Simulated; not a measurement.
# W2CO2 monolayer: following an unstable mode, part 2 of 2

Wanted: the energy along a soft mode of W2CO2 monolayer and the structure at the end.

DFT PBE, scalar-relativistic, plane waves, PAW.

So far, highest frequency on the path or at a solved wavevector (cm⁻¹): step 2 (phonons on a q mesh) 788. Also lowest frequency on the path (cm⁻¹): step 2 -133.

## (6) Relaxing from the distorted cell

Starting from the lowest point found, all atoms and the cell are let go, so that strain and other modes of the same symmetry can join in.

input.yaml reads:

```yaml
crystal:
  lattice:
    - [3.112564471, 0.0, 0.0]
    - [0.0, 5.3911198055, 0.0]
    - [0.0, 0.0, 32.6]
  atoms:
    - { symbol: C, position: [0.0, 0.0065859764, 0.3109025404] }
    - { symbol: C, position: [0.5, 0.4934140236, 0.3025943922] }
    - { symbol: W, position: [0.0, 0.3513185985, 0.3405207059] }
    - { symbol: W, position: [0.5, 0.8153480681, 0.3407304834] }
    - { symbol: W, position: [0.5, 0.1486814015, 0.2729762267] }
    - { symbol: W, position: [0.0, 0.6846519319, 0.2727664491] }
    - { symbol: O, position: [0.5, 0.1702503613, 0.3728436402] }
    - { symbol: O, position: [0.0, 0.6630829721, 0.3779600121] }
    - { symbol: O, position: [0.0, 0.3297496387, 0.2406532923] }
    - { symbol: O, position: [0.5, 0.8369170279, 0.2355369204] }
  periodic: [true, true, false]
kpoints:
  mp_grid: { grid: [12, 8, 1] }
hamiltonian:
  xc: pbe
scf:
  occupations: { method: methfessel_paxton, width: 0.15 }
output:
  forces: true
  stress: true
  eigenvalues: true
relax:
  adjacent_minimum: "off"
  f_tol: 0.002
  max_steps: 120
  cell: { stress_2d_tol: 0.005 }
```

Command:

```
dft run input.yaml --threads 8 --pin off --max-ram 14336MiB --backend cpu --events-out ev --progress --plain --runs-dir out
```

Numbers of over 12 decimals in the logs are rounded to 6 here.

Output:

```text
[...]
Crystal: 10 atoms, lattice volume = 547.035 Å³
Basis set: ecut = 420 eV, 10697 PW (Γ), exchange–correlation on 48×80×450 points (8 copies of the dense FFT grid, shifted against one another)
Bands: 54, of which v1, the nominal top of the filled ones, is band 44 counted from 1 (43 counted from 0)
Symmetry: 4 space group operations
[...]
k-points: 35 of 96
[...]
SCF iter   1: F=—  HF=-44309.636579 eV  |F-HF|=—  |Δ(HF+E_count)|=         —  Δρ=5.86e-3  dr2=1.88e-1  ethr=1.77e-3  ⟨swp⟩=12.5  Hψ=13585  notcnv=0
[...]
SCF iter   8: F=-44309.616029 eV  HF=-44309.616029 eV  |F-HF|=1.21e-7  |Δ(HF+E_count)|=   2.54e-7  S|Δr|=    0.00e0  Δρ=2.66e-6  dr2=5.46e-8  ethr=1.14e-10  ⟨swp⟩=20.9  Hψ=14736  notcnv=0
SCF 1 converged in 8 iterations: F = -44309.616029 eV  dr2 = 5.46e-8
[...]
relax step   1: F+E_penalty+E_count = -44309.61602940 eV  Δ(F+E_penalty+E_count) = +0.000e0 eV  max|allowed force component| = 6.009e-1 eV/Å  Δτ_max = 0.0000 Å  P = -1.363 N/m  Ω = 547.035 Å³  fix = [c, alpha, beta]  reactions: c -0.000 N/m; alpha +0.000 N/m/rad  (8 SCF iters, dr2 threshold 1.00e-7 eV, accepted)
Crystal: 10 atoms, lattice volume = 533.297 Å³
Basis set: ecut = 420 eV, 10383 PW (Γ), exchange–correlation on 48×80×450 points (8 copies of the dense FFT grid, shifted against one another)
[...]
iter 1 solved again at ethr=9.45e-5 eV; its pass at ethr=3.10e-3 eV (dr2=8.32e-2 eV) is discarded
[...]
SCF iter   6: F=-44309.617643 eV  HF=-44309.617641 eV  |F-HF|=1.61e-6  |Δ(HF+E_count)|=   4.90e-7  S|Δr|=    0.00e0  Δρ=1.34e-5  dr2=3.66e-7  ethr=1.14e-9  ⟨swp⟩=15.5  Hψ=16219  notcnv=0
the search or the solves at the SCF's close seem to have found levels that the self-consistency loop had missed (the run counts 1). By its estimate they hold under 1e-12 electrons; where the run keeps them, the occupations were computed again with them
SCF 2 converged in 6 iterations: F = -44309.617643 eV  dr2 = 3.66e-7
relax step   2: F+E_penalty+E_count = -44309.61764277 eV  Δ(F+E_penalty+E_count) = -1.613e-3 eV  max|allowed force component| = 4.790e-1 eV/Å  Δτ_max = 0.0859 Å  P = +0.613 N/m  Ω = 533.297 Å³  energy of the carried Pulay correction = +1.055e-2 eV  fix = [c, alpha, beta]  (6 SCF iters, dr2 threshold 1.00e-6 eV, rejected (line search))
Crystal: 10 atoms, lattice volume = 539.134 Å³
Basis set: ecut = 420 eV, 10535 PW (Γ), exchange–correlation on 48×80×450 points (8 copies of the dense FFT grid, shifted against one another)
[...]
SCF iter  12: F=-44309.669347 eV  HF=-44309.669347 eV  |F-HF|=1.24e-10  |Δ(HF+E_count)|=  1.09e-10  S|Δr|=    0.00e0  Δρ=5.83e-9  dr2=8.68e-14  ethr=1.00e-12  ⟨swp⟩=13.9  Hψ=14206  notcnv=0
SCF 3 converged in 12 iterations: F = -44309.669347 eV  dr2 = 8.68e-14
relax step   3: F+E_penalty+E_count = -44309.66934732 eV  Δ(F+E_penalty+E_count) = -5.332e-2 eV  max|allowed force component| = 1.215e-1 eV/Å  Δτ_max = 0.0394 Å  P = -0.030 N/m  Ω = 539.134 Å³  energy of the carried Pulay correction = +6.033e-3 eV  fix = [c, alpha, beta]  reactions: c -0.000 N/m; alpha -0.000 N/m/rad  (12 SCF iters, accepted)
[... from here on, the SCF cycles and remarks between the steps are left out ...]
relax step   4: F+E_penalty+E_count = -44309.67264094 eV  Δ(F+E_penalty+E_count) = -3.294e-3 eV  max|allowed force component| = 8.353e-2 eV/Å  Δτ_max = 0.0064 Å  P = +0.043 N/m  Ω = 538.840 Å³  energy of the carried Pulay correction = +6.259e-3 eV  fix = [c, alpha, beta]  reactions: c +0.000 N/m; alpha -0.000 N/m/rad  (5 SCF iters, dr2 threshold 9.22e-7 eV, accepted)
relax step   5: F+E_penalty+E_count = -44309.67513313 eV  Δ(F+E_penalty+E_count) = -2.492e-3 eV  max|allowed force component| = 1.656e-1 eV/Å  Δτ_max = 0.0222 Å  P = -0.382 N/m  Ω = 537.805 Å³  energy of the carried Pulay correction = +7.056e-3 eV  fix = [c, alpha, beta]  reactions: c -0.000 N/m; alpha +0.000 N/m/rad  (6 SCF iters, dr2 threshold 4.36e-7 eV, accepted)
relax step   6: F+E_penalty+E_count = -44309.67928180 eV  Δ(F+E_penalty+E_count) = -4.149e-3 eV  max|allowed force component| = 5.898e-2 eV/Å  Δτ_max = 0.0084 Å  P = -0.173 N/m  Ω = 536.962 Å³  energy of the carried Pulay correction = +7.707e-3 eV  fix = [c, alpha, beta]  reactions: c -0.000 N/m; alpha +0.000 N/m/rad  (5 SCF iters, dr2 threshold 1.00e-6 eV, accepted)
relax step   7: F+E_penalty+E_count = -44309.68109131 eV  Δ(F+E_penalty+E_count) = -1.810e-3 eV  max|allowed force component| = 2.950e-2 eV/Å  Δτ_max = 0.0085 Å  P = +0.002 N/m  Ω = 535.686 Å³  energy of the carried Pulay correction = +8.693e-3 eV  fix = [c, alpha, beta]  reactions: c -0.000 N/m; alpha -0.000 N/m/rad  (6 SCF iters, dr2 threshold 2.17e-7 eV, accepted)
relax step   8: F+E_penalty+E_count = -44309.68300093 eV  Δ(F+E_penalty+E_count) = -1.910e-3 eV  max|allowed force component| = 2.342e-2 eV/Å  Δτ_max = 0.0139 Å  P = -0.027 N/m  Ω = 534.210 Å³  energy of the carried Pulay correction = +9.837e-3 eV  fix = [c, alpha, beta]  reactions: c -0.000 N/m; alpha -0.000 N/m/rad  (6 SCF iters, dr2 threshold 5.44e-8 eV, accepted)
relax step   9: F+E_penalty+E_count = -44309.60112657 eV  Δ(F+E_penalty+E_count) = +8.187e-2 eV  max|allowed force component| = 8.707e-1 eV/Å  Δτ_max = 0.1955 Å  P = +1.296 N/m  Ω = 513.182 Å³  energy of the carried Pulay correction = +2.648e-2 eV  fix = [c, alpha, beta]  (8 SCF iters, dr2 threshold 3.43e-8 eV, rejected (line search))
relax step  10: F+E_penalty+E_count = -44309.68541534 eV  Δ(F+E_penalty+E_count) = -2.414e-3 eV  max|allowed force component| = 7.061e-2 eV/Å  Δτ_max = 0.0177 Å  P = -0.144 N/m  Ω = 532.341 Å³  energy of the carried Pulay correction = +1.129e-2 eV  fix = [c, alpha, beta]  reactions: c -0.000 N/m; alpha +0.000 N/m/rad  (14 SCF iters, accepted)
relax step  11: F+E_penalty+E_count = -44309.70824085 eV  Δ(F+E_penalty+E_count) = -2.283e-2 eV  max|allowed force component| = 1.335e-1 eV/Å  Δτ_max = 0.0978 Å  P = -0.369 N/m  Ω = 522.127 Å³  energy of the carried Pulay correction = +1.932e-2 eV  fix = [c, alpha, beta]  reactions: c +0.000 N/m; alpha +0.000 N/m/rad  (7 SCF iters, dr2 threshold 3.12e-7 eV, accepted)
relax step  12: F+E_penalty+E_count = -44309.72791770 eV  Δ(F+E_penalty+E_count) = -1.968e-2 eV  max|allowed force component| = 6.349e-1 eV/Å  Δτ_max = 0.1463 Å  P = +0.715 N/m  Ω = 507.130 Å³  energy of the carried Pulay correction = +3.140e-2 eV  fix = [c, alpha, beta]  reactions: c +0.000 N/m; alpha +0.000 N/m/rad  (7 SCF iters, dr2 threshold 1.00e-6 eV, accepted)
[...]
relax step  19: F+E_penalty+E_count = -44309.84650804 eV  Δ(F+E_penalty+E_count) = -1.772e-4 eV  max|allowed force component| = 5.238e-2 eV/Å  Δτ_max = 0.0149 Å  P = +0.197 N/m  Ω = 506.269 Å³  energy of the carried Pulay correction = +3.210e-2 eV  fix = [c, alpha, beta]  reactions: c +0.000 N/m; alpha -0.000 N/m/rad  (6 SCF iters, dr2 threshold 5.29e-8 eV, accepted)
relax step  20: F+E_penalty+E_count = -44309.84692919 eV  Δ(F+E_penalty+E_count) = -4.211e-4 eV  max|allowed force component| = 1.487e-2 eV/Å  Δτ_max = 0.0042 Å  P = +0.021 N/m  Ω = 506.470 Å³  energy of the carried Pulay correction = +3.194e-2 eV  fix = [c, alpha, beta]  reactions: c -0.000 N/m; alpha -0.000 N/m/rad  (5 SCF iters, dr2 threshold 1.71e-7 eV, accepted)
relax step  21: F+E_penalty+E_count = -44309.84693523 eV  Δ(F+E_penalty+E_count) = -6.048e-6 eV  max|allowed force component| = 9.344e-3 eV/Å  Δτ_max = 0.0017 Å  P = -0.022 N/m  Ω = 506.550 Å³  energy of the carried Pulay correction = +3.187e-2 eV  fix = [c, alpha, beta]  reactions: c -0.000 N/m; alpha +0.000 N/m/rad  (5 SCF iters, dr2 threshold 1.38e-8 eV, accepted)
relax step  22: F+E_penalty+E_count = -44309.84696111 eV  Δ(F+E_penalty+E_count) = -2.588e-5 eV  max|allowed force component| = 3.698e-3 eV/Å  Δτ_max = 0.0014 Å  P = +0.006 N/m  Ω = 506.533 Å³  energy of the carried Pulay correction = +3.188e-2 eV  fix = [c, alpha, beta]  reactions: c +0.000 N/m; alpha +0.000 N/m/rad  (5 SCF iters, dr2 threshold 5.46e-9 eV, accepted)
relax step  23: F+E_penalty+E_count = -44309.84696620 eV  Δ(F+E_penalty+E_count) = -5.092e-6 eV  max|allowed force component| = 1.357e-3 eV/Å  Δτ_max = 0.0003 Å  P = +0.003 N/m  Ω = 506.530 Å³  energy of the carried Pulay correction = +3.189e-2 eV  fix = [c, alpha, beta]  reactions: c +0.000 N/m; alpha -0.000 N/m/rad  (5 SCF iters, dr2 threshold 8.54e-10 eV, accepted)
relax step  24: F+E_penalty+E_count = -44309.82683478 eV  Δ(F+E_penalty+E_count) = +2.013e-2 eV  max|allowed force component| = 1.873e-3 eV/Å  Δτ_max = 0.0000 Å  P = -0.266 N/m  Ω = 506.530 Å³  fix = [c, alpha, beta]  reactions: c -0.000 N/m; alpha +0.000 N/m/rad  stress off target by 2.75e-1 N/m on what of the cell is left free  SCF on the basis re-selected at this cell (its energy is not comparable with the rows above)  (9 SCF iters)
relax step  25: F+E_penalty+E_count = -44309.82751088 eV  Δ(F+E_penalty+E_count) = -6.761e-4 eV  max|allowed force component| = 1.380e-2 eV/Å  Δτ_max = 0.0023 Å  P = +0.074 N/m  Ω = 505.738 Å³  energy of the carried Pulay correction = +6.349e-4 eV  fix = [c, alpha, beta]  reactions: c +0.000 N/m; alpha +0.000 N/m/rad  (5 SCF iters, dr2 threshold 8.83e-8 eV, accepted)
relax step  26: F+E_penalty+E_count = -44309.82755056 eV  Δ(F+E_penalty+E_count) = -3.968e-5 eV  max|allowed force component| = 7.135e-3 eV/Å  Δτ_max = 0.0018 Å  P = +0.008 N/m  Ω = 505.836 Å³  energy of the carried Pulay correction = +5.532e-4 eV  fix = [c, alpha, beta]  reactions: c -0.000 N/m; alpha -0.000 N/m/rad  (5 SCF iters, dr2 threshold 6.37e-8 eV, accepted)
relax step  27: F+E_penalty+E_count = -44309.82751207 eV  Δ(F+E_penalty+E_count) = +3.850e-5 eV  max|allowed force component| = 2.377e-3 eV/Å  Δτ_max = 0.0004 Å  P = -0.005 N/m  Ω = 505.890 Å³  energy of the carried Pulay correction = +5.107e-4 eV  fix = [c, alpha, beta]  reactions: c -0.000 N/m; alpha +0.000 N/m/rad  (5 SCF iters, dr2 threshold 3.18e-9 eV, accepted)
relax step  28: F+E_penalty+E_count = -44309.82752343 eV  Δ(F+E_penalty+E_count) = -1.136e-5 eV  max|allowed force component| = 5.390e-4 eV/Å  Δτ_max = 0.0001 Å  P = -0.002 N/m  Ω = 505.876 Å³  energy of the carried Pulay correction = +5.215e-4 eV  fix = [c, alpha, beta]  reactions: c +0.000 N/m; alpha +0.000 N/m/rad  (4 SCF iters, dr2 threshold 3.53e-10 eV, accepted)
relax step  29: F+E_penalty+E_count = -44309.82694974 eV  Δ(F+E_penalty+E_count) = +5.737e-4 eV  max|allowed force component| = 5.164e-4 eV/Å  Δτ_max = 0.0000 Å  P = -0.006 N/m  Ω = 505.876 Å³  fix = [c, alpha, beta]  reactions: c -0.000 N/m; alpha +0.000 N/m/rad  stress off target by 7.53e-3 N/m on what of the cell is left free  SCF on the basis re-selected at this cell (its energy is not comparable with the rows above)  (8 SCF iters)
relax step  30: F+E_penalty+E_count = -44309.82696055 eV  Δ(F+E_penalty+E_count) = -1.080e-5 eV  max|allowed force component| = 2.777e-4 eV/Å  Δτ_max = 0.0000 Å  P = +0.000 N/m  Ω = 505.863 Å³  energy of the carried Pulay correction = +1.070e-5 eV  fix = [c, alpha, beta]  reactions: c +0.000 N/m; alpha +0.000 N/m/rad  (5 SCF iters, dr2 threshold 6.60e-11 eV, accepted)
[...]
SCF iter   9: F=-44309.826950 eV  HF=-44309.826950 eV  |F-HF|=2.62e-10  |Δ(HF+E_count)|=  7.28e-11  S|Δr|=    0.00e0  Δρ=5.17e-9  dr2=1.05e-13  ethr=1.00e-12  ⟨swp⟩=12.8  Hψ=16002  notcnv=0
SCF 31 converged in 9 iterations: F = -44309.826950 eV  dr2 = 1.05e-13
relax step  31: F+E_penalty+E_count = -44309.82694987 eV  Δ(F+E_penalty+E_count) = +1.068e-5 eV  max|allowed force component| = 2.772e-4 eV/Å  Δτ_max = 0.0000 Å  P = +0.000 N/m  Ω = 505.863 Å³  fix = [c, alpha, beta]  reactions: c +0.000 N/m; alpha +0.000 N/m/rad  stress off target by 1.59e-4 N/m on what of the cell is left free  SCF on the basis re-selected at this cell (its energy is not comparable with the rows above)  (9 SCF iters)
[...]
SCF converged after 9 iterations
[...]
Free energy (F): -44309.826950 eV
[...]
Internal energy: -44309.829688 eV  (E = F + TS)
E sigma→0 (E₀):  -44309.827634 eV
Entropy (-TS):   0.002738 eV (0.274 meV/atom)
Fermi energy:    -6.621087 eV
[...]
--- Forces (eV/Å), atoms counted from 1 ---
  atom   1  C      0.00000000    -0.00010503    -0.00016025
  atom   2  C      0.00000000     0.00010503     0.00016025
  atom   3  W      0.00000000     0.00015085    -0.00027721
  atom   4  W      0.00000000     0.00007825     0.00020442
  atom   5  W      0.00000000    -0.00015085     0.00027721
  atom   6  W      0.00000000    -0.00007825    -0.00020442
  atom   7  O      0.00000000    -0.00018134     0.00009133
  atom   8  O      0.00000000    -0.00008779    -0.00005451
  atom   9  O      0.00000000     0.00018134    -0.00009133
  atom  10  O      0.00000000     0.00008779     0.00005451
  max |Σ_I F_I| component: 2.71e-20 eV/Å
--- 2D stress c σ (N/m, compression-positive) ---
        0.000159      -0.000000       0.000000
       -0.000000      -0.000082      -0.000000
        0.000000      -0.000000       0.000000
  P = ½ c Tr σ = 0.0000 N/m
--- Band table (eV; the first three rows and the last of 35) ---
  k-point 0: bands = [... 40 lower, -8.2485, -7.6012, -7.3283, -6.5950, -6.4196, -5.9914, -5.0686, -4.9894, ... 6 higher]
  k-point 1: bands = [... 40 lower, -8.3177, -7.5321, -7.3340, -6.5917, -6.3707, -6.0672, -5.5167, -4.8452, ... 6 higher]
  k-point 2: bands = [... 40 lower, -8.3935, -7.4718, -7.3704, -6.6406, -6.3168, -6.2477, -5.9316, -4.7686, ... 6 higher]
  k-point 34: bands = [... 40 lower, -8.4085, -8.4085, -6.9691, -6.9691, -4.4843, -4.4843, -4.0461, -4.0461, ... 6 higher]
--- Relaxed structure (28 steps of the walk, 25 accepted, 3 SCFs on fresh bases) ---
  F+E_penalty+E_count = -44309.82694987 eV   max|allowed force component| = 2.772e-4 eV/Å   (the final SCF, on the basis selected at the relaxed cell)
  cell:  # Å, volume = 505.8629 Å³
    - [3.007901, 0, 0]
    - [0, 5.158836, 0]
    - [0, 0, 32.6]
  atoms:
    - { symbol: C, position: [0, 0.00537127, 0.310890] }
    - { symbol: C, position: [0.5, 0.494629, 0.302607] }
    - { symbol: W, position: [0, 0.389753, 0.344825] }
    - { symbol: W, position: [0.5, 0.813970, 0.348362] }
    - { symbol: W, position: [0.5, 0.110247, 0.268672] }
    - { symbol: W, position: [0, 0.686030, 0.265134] }
    - { symbol: O, position: [0.5, 0.185940, 0.375801] }
    - { symbol: O, position: [0, 0.704482, 0.387978] }
    - { symbol: O, position: [0, 0.314060, 0.237696] }
    - { symbol: O, position: [0.5, 0.795518, 0.225519] }
```

Run time: 5 min. Hardware: 8 threads of Arm Neoverse V2, shared host; peak memory 2 GiB.

Step by step (22 of 31):

| step | energy less that of the first step (eV) | largest force component (eV/Å) | volume (Å³) |
| --- | --- | --- | --- |
| 1 | 0.0000 | 0.6009 | 547.03 |
| 2 | -0.0016 | 0.4790 | 533.30 |
| 4 | -0.0566 | 0.0835 | 538.84 |
| 5 | -0.0591 | 0.1656 | 537.81 |
| 7 | -0.0651 | 0.0295 | 535.69 |
| 8 | -0.0670 | 0.0234 | 534.21 |
| 10 | -0.0694 | 0.0706 | 532.34 |
| 11 | -0.0922 | 0.1335 | 522.13 |
| 12 | -0.1119 | 0.6349 | 507.13 |
| 14 | -0.1556 | 0.6613 | 505.53 |
| 15 | -0.1241 | 1.1159 | 506.74 |
| 17 | -0.2252 | 0.1712 | 506.00 |
| 18 | -0.2303 | 0.0291 | 506.24 |
| 20 | -0.2309 | 0.0149 | 506.47 |
| 21 | -0.2309 | 0.0093 | 506.55 |
| 22 | -0.2309 | 0.0037 | 506.53 |
| 24* | -0.2108 | 0.0019 | 506.53 |
| 25 | -0.2115 | 0.0138 | 505.74 |
| 27 | -0.2115 | 0.0024 | 505.89 |
| 28 | -0.2115 | 0.0005 | 505.88 |
| 30 | -0.2109 | 0.0003 | 505.86 |
| 31* | -0.2109 | 0.0003 | 505.86 |

Relaxation steps marked * repeat the geometry before them on a plane-wave basis chosen anew for their cell, so energy and pressure can jump there. Other such steps can lie between the rows shown. Relaxation steps 2, 9, 15 were tried and not accepted.

Forces are held to the 4 operations that the run works with; a distortion that breaks them can't arise in this run.

| cell as run | before | after | change |
| --- | --- | --- | --- |
| a (Å) | 3.113 | 3.008 | -3.4 % |
| b (Å) | 5.391 | 5.159 | -4.3 % |

The atoms that moved most (Å, along periodic axes as changes of fractional coordinates times the final cell, across vacuum about the mean position):

| atom | dx | dy | dz | length |
| --- | --- | --- | --- | --- |
| O10 | 0.000 | -0.214 | -0.327 | 0.390 |
| O8 | 0.000 | 0.214 | 0.327 | 0.390 |
| W4 | 0.000 | -0.007 | 0.249 | 0.249 |
| W6 | 0.000 | 0.007 | -0.249 | 0.249 |
| W3 | 0.000 | 0.198 | 0.140 | 0.243 |
| W5 | 0.000 | -0.198 | -0.140 | 0.243 |
| O9 | 0.000 | -0.081 | -0.096 | 0.126 |
| O7 | 0.000 | 0.081 | 0.096 | 0.126 |

The relaxed structure:

```cif
data_structure
_symmetry_space_group_name_H-M 'P 1'
_symmetry_Int_Tables_number 1
_cell_length_a 3.0079
_cell_length_b 5.1588
_cell_length_c 32.6000
_cell_angle_alpha 90.000
_cell_angle_beta 90.000
_cell_angle_gamma 90.000
_cell_volume 505.86
loop_
_atom_site_label
_atom_site_type_symbol
_atom_site_fract_x
_atom_site_fract_y
_atom_site_fract_z
_atom_site_occupancy
C1 C 0.00000 0.00537 0.31089 1
C2 C 0.50000 0.49463 0.30261 1
W3 W 0.00000 0.38975 0.34483 1
W4 W 0.50000 0.81397 0.34836 1
W5 W 0.50000 0.11025 0.26867 1
W6 W 0.00000 0.68603 0.26513 1
O7 O 0.50000 0.18594 0.37580 1
O8 O 0.00000 0.70448 0.38798 1
O9 O 0.00000 0.31406 0.23770 1
O10 O 0.50000 0.79552 0.22552 1
```

This step gave:

```
area per atom : 1.552 Å²
```

The distorted start has space group P2_1/m; the relaxation ends in P2_1/m.

## (7) Summary of results

```json
{"unstable mode of the parent": "q = (0, -0.5, 0), 90i cm⁻¹", "depth at the lowest point sampled": "3.50 meV/atom", "largest atomic shift at that point": "0.14 Å", "space group reached (within 0.01 Å)": "P2_1/m", "energy gained over the parent (first relaxation, on the mesh of the frozen mode)": "24.5 meV/atom", "area per atom, phase reached": "1.55 Å²"}
```

**Reading.** Along this mode the structure falls into P2_1/m, 24.5 meV/atom below the parent. At the parent's cell the well is 3.503 meV/atom deep on the steps tried, with its lowest point at a shift of 0.14 Å. Relaxing atoms and cell changes the gain by +21.00 meV/atom against the lowest step (energies at zero smearing). Most of the total comes from this relaxation. The modes of the phase reached were not computed on this path. Of the 2 patterns followed to their end from this parent, this one reaches the lowest energy. Each path keeps the symmetry of its pattern, so a lower phase may lie along a pattern not tried. With no gap, or one that is small against the smearing, the frequencies hang on the k mesh and the smearing, most of all near Kohn anomalies. In a sheet or slab the interpolated bending branch near Γ is rough, since the rotational sum rule isn't imposed. Spin-orbit coupling is left out, which can matter for the heavy elements here. The starting cell was built on a prototype and not taken from a measurement.

[Logs are printed without paths, hosts, clocks, repeated set-up lines and the standing remarks that a program may print on its own settings, such as how far it seeks lower states.]

[Hosts, paths, dates, database ids (printed as entryN), source tags and the programs' standing remarks are cut or masked in the printed files.]
